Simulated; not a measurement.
# Gap series from Au(111) / 4.0 Å vacuum / Au(111)

Wanted: the decay constant and apparent barrier from a series of gaps about Au(111) / 4.0 Å vacuum / Au(111).

Method: plane-wave DFT, PBE, PAW files; density and current solved under bias between two reservoirs (Landauer), atoms on ideal sites; PAW set soft_1.

### Step 1. The structure

The cell holds 22 atoms: 22 Au. Its edges and angles: a = 2.884 Å, b = 2.884 Å, c = 65.092 Å, α = 90.0°, β = 90.0°, γ = 120.0°. It derives from Au. Regions: left lead, 11 atoms (11 Au); right lead, 11 atoms (11 Au). Vacuum lies along c.

### Step 2. Gap of 4.0 Å

The density is solved on a 8×8 mesh with one point along the slab's normal, since vacuum closes the cell; the transmission takes a finer 18×18 mesh, because tunnelling weighs small parts of the zone. The current is taken at 300 K, and the energy step of 0.036 eV resolves that Fermi function; the density is filled with the wider smearing of 0.1 eV, which the coarser mesh needs. The outer part of each lead acts as a reservoir.

The input, input.yaml:

```yaml
crystal:
  lattice:
    - [2.8837582304, 0.0, 0.0]
    - [-1.4418791152, 2.4974078859, 0.0]
    - [0.0, 0.0, 65.0915747065]
  atoms:
    - { symbol: Au, position: [0.0, 0.0, 0.1075407997] }
    - { symbol: Au, position: [0.3333333333, 0.6666666667, 0.1437141255] }
    - { symbol: Au, position: [0.6666666667, 0.3333333333, 0.1798874512] }
    - { symbol: Au, position: [0.0, 0.0, 0.216060777] }
    - { symbol: Au, position: [0.3333333333, 0.6666666667, 0.2522341027] }
    - { symbol: Au, position: [0.6666666667, 0.3333333333, 0.2884074285] }
    - { symbol: Au, position: [0.0, 0.0, 0.3245807542] }
    - { symbol: Au, position: [0.3333333333, 0.6666666667, 0.36075408] }
    - { symbol: Au, position: [0.6666666667, 0.3333333333, 0.3969274057] }
    - { symbol: Au, position: [0.0, 0.0, 0.4331007315] }
    - { symbol: Au, position: [0.3333333333, 0.6666666667, 0.4692740572] }
    - { symbol: Au, position: [0.0, 0.0, 0.5307259428] }
    - { symbol: Au, position: [0.3333333333, 0.6666666667, 0.5668992685] }
    - { symbol: Au, position: [0.6666666667, 0.3333333333, 0.6030725943] }
    - { symbol: Au, position: [0.0, 0.0, 0.63924592] }
    - { symbol: Au, position: [0.3333333333, 0.6666666667, 0.6754192458] }
    - { symbol: Au, position: [0.6666666667, 0.3333333333, 0.7115925715] }
    - { symbol: Au, position: [0.0, 0.0, 0.7477658973] }
    - { symbol: Au, position: [0.3333333333, 0.6666666667, 0.783939223] }
    - { symbol: Au, position: [0.6666666667, 0.3333333333, 0.8201125488] }
    - { symbol: Au, position: [0.0, 0.0, 0.8562858745] }
    - { symbol: Au, position: [0.3333333333, 0.6666666667, 0.8924592003] }
kpoints:
  mp_grid: { grid: [8, 8, 1] }
hamiltonian:
  xc: pbe
  pseudopotentials: { kind: paw, paw: { folder: soft_1 } }
scf:
  occupations: { method: fermi_dirac, width: 0.1 }
  max_iter: 80
output:
  current_voltage:
    leads: [[4, 5], [15, 16]]
    bias: [0.4, 0.8]
    kmesh: [18, 18]
    de: 0.036
    electrode_ends: [10, 11]
  write_potential: true
  write_density: true
  volumetric_format: npy
  elf: true
```

Launch:

```bash
$ dft run input.yaml --threads 4 --pin off --max-ram 15360MiB --backend cpu --events-out ev --progress --plain --runs-dir out
```

Numbers of over 12 decimals in the logs are rounded to 6 here.

Log:

```text
Engine: dft, aarch64-unknown-linux-gnu
Pseudopotentials: kind: paw
Pseudopotential: Au, paw, valence charge 19, recommended cutoff 420 eV (normal), soft_1/Au.paw
Functional definition: PBE
  parameter kappa = 0.804
  parameter beta = 0.066725
  exchange = pbe_x(kappa = kappa, mu = beta*pi^2/3)
  correlation = pbe_c(beta = beta)
Crystal: 22 atoms, lattice volume = 468.784 Å³
Basis set: ecut = 420 eV, 9157 PW (Γ)
Bands: 251, of which v1, the nominal top of the filled ones, is band 209 counted from 1 (208 counted from 0)
Symmetry: 12 space group operations
Space group: P-3m1 (ITA 164), of the structure as read, at distance tolerance 7.8e-5 Å
k-points: 10 of 64
Non-local potential: Au, projectors of the file, l = 0: 3, l = 1: 2, l = 2: 2, l = 3: 1
PAW form: soft (Blöchl's): semilocal exchange-correlation on the pseudo side does not see the compensation charge
PAW one-centre angular grid: Au, 590 points (default); XC on 64 Gauss nodes
Initial density: superposition of atomic densities (neutral atoms: chi_scale 0, normalization atom)
Initial wavefunctions: pseudopotential atomic-orbital guess
Functional: x = pbe(κ = 0.804, μ = 0.219515), c = pbe(β = 0.066725)
SCF iter   1: F=—  HF=-289330.321124 eV  |F-HF|=—  |Δ(HF+E_count)|=         —  Δρ=6.04e-2  dr2=2.12e1  ethr=3.10e-3  ⟨swp⟩=5.9  Hψ=8855  notcnv=0  defer=112
preconditioner: auto → LDOS  [metal: Δε(μ)=0.006 eV  Ē_g=9.921 eV  σ=0.100 eV  W_gap=0.02  n_scr=168 (ndim 8)  ℏωp=26.7 eV  f_vac=0.188  D(μ)=10.59/eV (n_scr^D=40)  β→1.0]
SCF iter   2: F=—  HF=-289329.194466 eV  |F-HF|=—  |Δ(HF+E_count)|=    1.13e0  Δρ=5.74e-2  dr2=1.41e1  ethr=3.10e-3  ⟨swp⟩=3.0  Hψ=4997  notcnv=0  defer=263
SCF iter   3: F=—  HF=-289324.811976 eV  |F-HF|=—  |Δ(HF+E_count)|=    4.38e0  Δρ=5.89e-3  dr2=1.97e-1  ethr=3.10e-3  ⟨swp⟩=2.4  Hψ=4514  notcnv=0  defer=265
SCF iter   4: F=—  HF=-289324.766555 eV  |F-HF|=—  |Δ(HF+E_count)|=   4.54e-2  Δρ=1.04e-3  dr2=1.17e-2  ethr=4.71e-5  ⟨swp⟩=3.1  Hψ=5032  notcnv=0  defer=265
SCF iter   5: F=—  HF=-289324.766324 eV  |F-HF|=—  |Δ(HF+E_count)|=   2.30e-4  Δρ=5.08e-4  dr2=1.60e-3  ethr=2.79e-6  ⟨swp⟩=2.4  Hψ=3666  notcnv=0  defer=265
SCF iter   6: F=—  HF=-289324.766422 eV  |F-HF|=—  |Δ(HF+E_count)|=   9.77e-5  Δρ=1.07e-4  dr2=4.88e-5  ethr=3.83e-7  ⟨swp⟩=2.5  Hψ=3636  notcnv=0  defer=265
SCF iter   7: F=—  HF=-289324.766676 eV  |F-HF|=—  |Δ(HF+E_count)|=   2.54e-4  Δρ=2.63e-5  dr2=4.63e-6  ethr=1.17e-8  ⟨swp⟩=3.0  Hψ=4532  notcnv=0  defer=265
SCF iter   8: F=—  HF=-289324.766677 eV  |F-HF|=—  |Δ(HF+E_count)|=   2.71e-7  Δρ=9.77e-6  dr2=4.24e-7  ethr=1.11e-9  ⟨swp⟩=2.1  Hψ=3466  notcnv=0  defer=265
SCF iter   9: F=-289324.766677 eV  HF=-289324.766677 eV  |F-HF|=3.49e-8  |Δ(HF+E_count)|=   1.73e-7  Δρ=3.05e-6  dr2=6.66e-8  ethr=2.39e-11  ⟨swp⟩=15.5  Hψ=12384  notcnv=0
SCF 1 converged in 9 iterations: F = -289324.766677 eV  dr2 = 6.66e-8
  greatest PAW one-centre occupation: 1.000 electrons in one spin orbital (limit 2), on the Au atom at site 11 (counted from 0), in its partial waves of l = 0
bias +0 V, iteration  1: dr2 9.22e-2 eV, mean Fermi level 15.4255 eV
bias +0 V, iteration  2: dr2 2.20e-3 eV, mean Fermi level 15.4168 eV
bias +0 V, iteration  3: dr2 3.15e-4 eV, mean Fermi level 15.4232 eV
bias +0 V, iteration  4: dr2 1.43e-5 eV, mean Fermi level 15.4220 eV
bias +0 V, iteration  5: dr2 9.40e-7 eV, mean Fermi level 15.4225 eV
bias +0 V, iteration  6: dr2 1.23e-7 eV, mean Fermi level 15.4226 eV
bias +0 V, iteration  7: dr2 9.74e-9 eV, mean Fermi level 15.4227 eV
bias +0.4 V, iteration  1: dr2 6.00e1 eV, mean Fermi level 15.4397 eV
bias +0.4 V, iteration  2: dr2 8.46e0 eV, mean Fermi level 15.4233 eV
bias +0.4 V, iteration  3: dr2 1.07e-1 eV, mean Fermi level 15.4242 eV
bias +0.4 V, iteration  4: dr2 4.40e-4 eV, mean Fermi level 15.4238 eV
bias +0.4 V, iteration  5: dr2 7.37e-5 eV, mean Fermi level 15.4234 eV
bias +0.4 V, iteration  6: dr2 5.76e-5 eV, mean Fermi level 15.4236 eV
bias +0.4 V, iteration  7: dr2 3.36e-6 eV, mean Fermi level 15.4235 eV
bias +0.4 V, iteration  8: dr2 2.31e-7 eV, mean Fermi level 15.4235 eV
bias +0.4 V, iteration  9: dr2 1.92e-8 eV, mean Fermi level 15.4235 eV
bias +0.8 V, iteration  1: dr2 5.26e-3 eV, mean Fermi level 15.4229 eV
bias +0.8 V, iteration  2: dr2 4.10e-4 eV, mean Fermi level 15.4215 eV
bias +0.8 V, iteration  3: dr2 1.18e-4 eV, mean Fermi level 15.4210 eV
bias +0.8 V, iteration  4: dr2 8.28e-6 eV, mean Fermi level 15.4212 eV
bias +0.8 V, iteration  5: dr2 5.51e-7 eV, mean Fermi level 15.4211 eV
bias +0.8 V, iteration  6: dr2 3.08e-8 eV, mean Fermi level 15.4211 eV
transmission: 106 of 1036 steps passed
transmission: 210 of 1036 steps passed
[...]
transmission: 1036 of 1036 steps passed
WARN: The output density's exchange-correlation potential varies sharply where the density is thin. Do not read a vacuum level from v_tot or v_xc, or from such a field of the output density. On a cell that repeats whose density bears no net charge and no dipole along the vacuum's axis use v_es (v_loc + v_h of the components); under efield.dipole_correction with no amplitude use v_es + v_field, which holds any externa [...]
SCF converged after 9 iterations
Free energy (F): -289324.766677 eV
Harris-Foulkes:  -289324.766677 eV  (|F-HF|=3.49e-8)
Internal energy: -289324.478544 eV  (E = F + TS)
E sigma→0 (E₀):  -289324.622610 eV
Entropy (-TS):   -0.288133 eV (-13.097 meV/atom)
Fermi energy:    15.412892 eV
--- Per-component energies (eV) ---
  E_band       = -6713.686094
  E_kinetic    = 12721.082568
  E_local      = -712823.501959  (includes V_loc(G=0)·N_el)
  E_nonlocal   = 2156.964852
  E_hartree    = 352851.454637
  E_xc         = -4738.331207
  E_vxc        = -5754.704256  (∫ρ·V_xc dr)
  E_paw        = -214096.149311  (= ΣΔE_a)
  E_vpaw       = -8716.487372  (= ΣTr[D̂ρ^β])
  E_aug_tail   = 0.037443  (compensation charges beyond the density's cutoff)
  E_ewald      = 274603.964434
  E_smearing   = -0.288133  (= −TS)
  E_closure    = -0.000000  (closes the sum)
  Σ components = -289324.766677   (vs F -289324.766677, Δ=0.00e0)
--- Band table (eV; the first three rows and the last of 10) ---
  k-point 0: bands = [... 205 lower, 13.2040, 13.2056, 13.2056, 13.3525, 13.3525, 13.3536, 13.3536, 13.4307, ... 38 higher]
  k-point 1: bands = [... 205 lower, 13.2237, 13.2262, 13.2726, 13.3770, 13.3787, 13.4605, 13.4611, 13.6324, ... 38 higher]
  k-point 2: bands = [... 205 lower, 13.4249, 13.4271, 13.4538, 13.5221, 13.5228, 13.9809, 14.1032, 14.7029, ... 38 higher]
  k-point 9: bands = [... 205 lower, 17.5391, 17.7680, 17.7854, 17.8370, 17.8609, 18.1736, 18.2149, 18.2575, ... 38 higher]
--- Current–voltage curve ---
  leads      : [4, 5] from 7.00 to 30.55 and [15, 16] from 34.55 to 58.09 Å, reservoirs outside 21.98 and 43.11
  electrodes : end at 30.55 and 34.55 Å
  density    : 266 bands, filled at a thermal energy of 1.000e-1 eV; current at 300 K
  bias (V)   current (A)   every other point   every other energy   edges, levels   drop (V)   electrons moved   misfit (meV)   iterations
        +0      0.0000e0            0.0000e0             0.0000e0        0.0000e0     +0.000            0.00e0           47.2   7
      +0.4     5.8964e-6           6.6432e-6            5.8966e-6      1.8959e-11     +0.354           7.06e-3           48.8   9
      +0.8     1.1058e-5           1.1857e-5            1.1058e-5      1.7879e-11     +0.706           1.34e-2           51.1   6
  At 0 V the conductance is 1.5207e-5 S, 2.1115e14 S/m².
```

Run time: 6.1 min. Hardware: 4 threads of Arm Neoverse V1, shared host; peak memory 4 GiB.

The column dr2 measures how far the density is from self-consistency, as an energy; F and HF (Harris–Foulkes) agree once it is small.

Numbers from this step:

```yaml
free_energy: -289324.7667 eV
energy_at_zero_smearing: -289324.6226 eV
fermi_energy: 15.41 eV
conductance_at_0_v: 2.11e14 S/m²
conductance_at_0_v_per_cell: 0.1963 G₀
current_at_0p4_v: 5.90e-6 A
voltage_drop_at_0p4_v: 0.3540 V
current_at_0p8_v: 1.11e-5 A
voltage_drop_at_0p8_v: 0.7061 V
cell_area: 7.202 Å²
i_v_at_the_lowest_positive_bias_per_cell: 0.1903 G₀
```

Cell area 7.202 Å². Table of current through one cell, I by bias:

| bias (V) | current through one cell, I (μA) |
| --- | --- |
| 0.000 | 0 |
| 0.400 | 5.90 |
| 0.800 | 11.1 |

Curves for up to five of the biases; the window between the two Fermi levels is ±V/2. Transmission per spin, zone mean against energy, zero at the mean Fermi level; read off at these points:

| energy (eV) | 0 V | 0.4 V | 0.8 V |
| --- | --- | --- | --- |
| -0.684 | - | - | 0.150 |
| -0.648 | - | - | 0.151 |
| -0.576 | - | - | 0.155 |
| -0.540 | - | - | 0.158 |
| -0.504 | - | - | 0.161 |
| -0.432 | - | 0.172 | 0.167 |
| -0.396 | - | 0.174 | 0.169 |
| -0.360 | - | 0.175 | 0.172 |
| -0.324 | - | 0.177 | 0.174 |
| -0.252 | 0.183 | 0.181 | 0.178 |
| -0.216 | 0.184 | 0.182 | 0.179 |
| -0.180 | 0.186 | 0.185 | 0.181 |
| -0.108 | 0.190 | 0.189 | 0.182 |
| -0.072 | 0.192 | 0.190 | 0.176 |
| -0.036 | 0.194 | 0.192 | 0.175 |
| 0.000 | 0.196 | 0.194 | 0.177 |
| 0.036 | 0.198 | 0.195 | 0.178 |
| 0.072 | 0.201 | 0.196 | 0.180 |
| 0.108 | 0.203 | 0.186 | 0.181 |
| 0.180 | 0.209 | 0.190 | 0.182 |
| 0.216 | 0.212 | 0.192 | 0.175 |
| 0.252 | 0.215 | 0.194 | 0.177 |
| 0.324 | - | 0.198 | 0.181 |
| 0.360 | - | 0.197 | 0.184 |
| 0.396 | - | 0.188 | 0.186 |
| 0.432 | - | 0.191 | 0.188 |
| 0.504 | - | - | 0.193 |
| 0.540 | - | - | 0.196 |
| 0.576 | - | - | 0.198 |
| 0.648 | - | - | 0.203 |
| 0.684 | - | - | 0.205 |

Open channels of the leads at 0 V, zone mean against energy, zero at the Fermi level:

| energy (eV) | channels left | channels right |
| --- | --- | --- |
| -0.288 | 0.769 | 0.769 |
| -0.252 | 0.806 | 0.806 |
| -0.216 | 0.806 | 0.806 |
| -0.180 | 0.806 | 0.806 |
| -0.144 | 0.806 | 0.806 |
| -0.108 | 0.806 | 0.806 |
| -0.072 | 0.806 | 0.806 |
| -0.036 | 0.806 | 0.806 |
| 0.000 | 0.806 | 0.806 |
| 0.036 | 0.806 | 0.806 |
| 0.072 | 0.806 | 0.806 |
| 0.108 | 0.806 | 0.806 |
| 0.144 | 0.806 | 0.806 |
| 0.180 | 0.806 | 0.806 |
| 0.216 | 0.806 | 0.806 |
| 0.252 | 0.806 | 0.806 |
| 0.288 | 0.787 | 0.787 |

Table of Hartree potential energy less that at 0 V, planar mean by z:

| z (Å) | 0.4 V (eV) | 0.8 V (eV) |
| --- | --- | --- |
| 2 | 0.0671 | 0.138 |
| 4 | 0.138 | 0.279 |
| 6 | 0.192 | 0.384 |
| 8 | 0.195 | 0.389 |
| 10 | 0.196 | 0.390 |
| 12 | 0.195 | 0.386 |
| 14 | 0.192 | 0.380 |
| 16 | 0.186 | 0.368 |
| 18 | 0.177 | 0.349 |
| 20 | 0.174 | 0.344 |
| 22 | 0.174 | 0.346 |
| 24 | 0.178 | 0.354 |
| 26 | 0.183 | 0.363 |
| 28 | 0.191 | 0.378 |
| 30 | 0.170 | 0.338 |
| 32 | 0.0990 | 0.206 |
| 34 | -0.162 | -0.311 |
| 36 | -0.172 | -0.333 |
| 38 | -0.175 | -0.346 |
| 40 | -0.175 | -0.350 |
| 42 | -0.179 | -0.359 |
| 44 | -0.183 | -0.369 |
| 46 | -0.182 | -0.365 |
| 48 | -0.181 | -0.363 |
| 50 | -0.185 | -0.372 |
| 52 | -0.189 | -0.381 |
| 54 | -0.193 | -0.389 |
| 56 | -0.197 | -0.397 |
| 58 | -0.195 | -0.393 |
| 60 | -0.179 | -0.354 |
| 62 | -0.114 | -0.223 |
| 64 | -0.0428 | -0.0814 |

Valence density in the ca plane at fractional y = 0.667, with atoms of Au within 0.2 Å of it. It is the smooth field of the valence electrons, not physical close to the nuclei.

Ten steps, logarithmic in the rise over the least value, from '0' (0 e/Å³) to '9' (13 e/Å³), each cell a mean:
```
32235542222222123554223454321222210000000000
32235542222222123554223454321222210000000000
22234432234543223443222343222355321000000000
21122222257875322222112222223688631000000000
11112212368997321221111122125899852000000000
11111212369997321221111121125899852000000000
11122222257875322222111222224688741000000000
22233432234553223333222343222455421000000000
```
Columns run along c (16.0 Å, from fractional 0.72 to 0.97 of the cell), rows up along a (2.9 Å). Atoms in or near the plane, at fractional coordinates: Au at (0.78, 0.33), Au at (0.89, 0.33).

Electrostatic potential energy in the ca plane at fractional y = 0.667, with atoms of Au within 0.2 Å of it. With pseudopotentials it is smooth inside the atoms' cores, unlike the true potential.

Ten even steps from '0' (-32 eV) to '9' (21 eV), each cell a mean:
```
78874468998889987446888545799988999999999999
78874468998889987446888545799988999999999999
89986678986568998667898767898755789999999999
99998889852015898888999888997311379999999999
99999999730002799999999999985100058999999999
99999999730002799999999999985100058999999999
99998899851014899889999888997300279999999999
89987788986457898778898767898754689999999999
```
Columns run along c (16.0 Å, from fractional 0.72 to 0.97 of the cell; values clipped at the 3rd and 97th percentile), rows up along a (2.9 Å). Atoms in or near the plane, at fractional coordinates: Au at (0.78, 0.33), Au at (0.89, 0.33).

ELF in the ca plane at fractional y = 0.667, with atoms of Au within 0.2 Å of it. It is the smooth field of the valence electrons, not physical close to the nuclei.

Values, 5 rows by 16 columns, each cell a mean:
```
0.24 0.36 0.31 0.20 0.21 0.22 0.40 0.25 0.35 0.33 0.19 0.23 0.15 0.04 0.00 0.00
0.22 0.31 0.27 0.26 0.33 0.22 0.34 0.22 0.30 0.28 0.25 0.34 0.20 0.05 0.01 0.00
0.15 0.19 0.20 0.42 0.56 0.24 0.21 0.15 0.19 0.20 0.40 0.58 0.31 0.09 0.01 0.00
0.13 0.18 0.20 0.45 0.63 0.25 0.19 0.14 0.17 0.19 0.43 0.64 0.33 0.09 0.01 0.00
0.20 0.27 0.24 0.32 0.41 0.22 0.28 0.20 0.26 0.24 0.30 0.42 0.24 0.06 0.01 0.00
```
Columns run along c (16.0 Å, from fractional 0.72 to 0.97 of the cell), rows up along a (2.9 Å). Atoms in or near the plane, at fractional coordinates: Au at (0.78, 0.33), Au at (0.89, 0.33).

I/V at 0.4 V is 0.1903 G0 per cell.

By hand: at 0.8 V the transmission averages 0.178 per spin between −V/2 and V/2, so I ≈ G0 T V = 7.748×10⁻⁵ S × 0.178 × 0.8 V = 1.1e-5 A, against 1.1e-5 A from the program's sum.

(Continued in part 2 of 2.)

[Logs are printed without paths, hosts, clocks, repeated set-up lines and the standing remarks that a program may print on its own settings, such as how far it seeks lower states.]

[Hosts, paths, dates, database ids (printed as entryN), source tags and the programs' standing remarks are cut or masked in the printed files.]
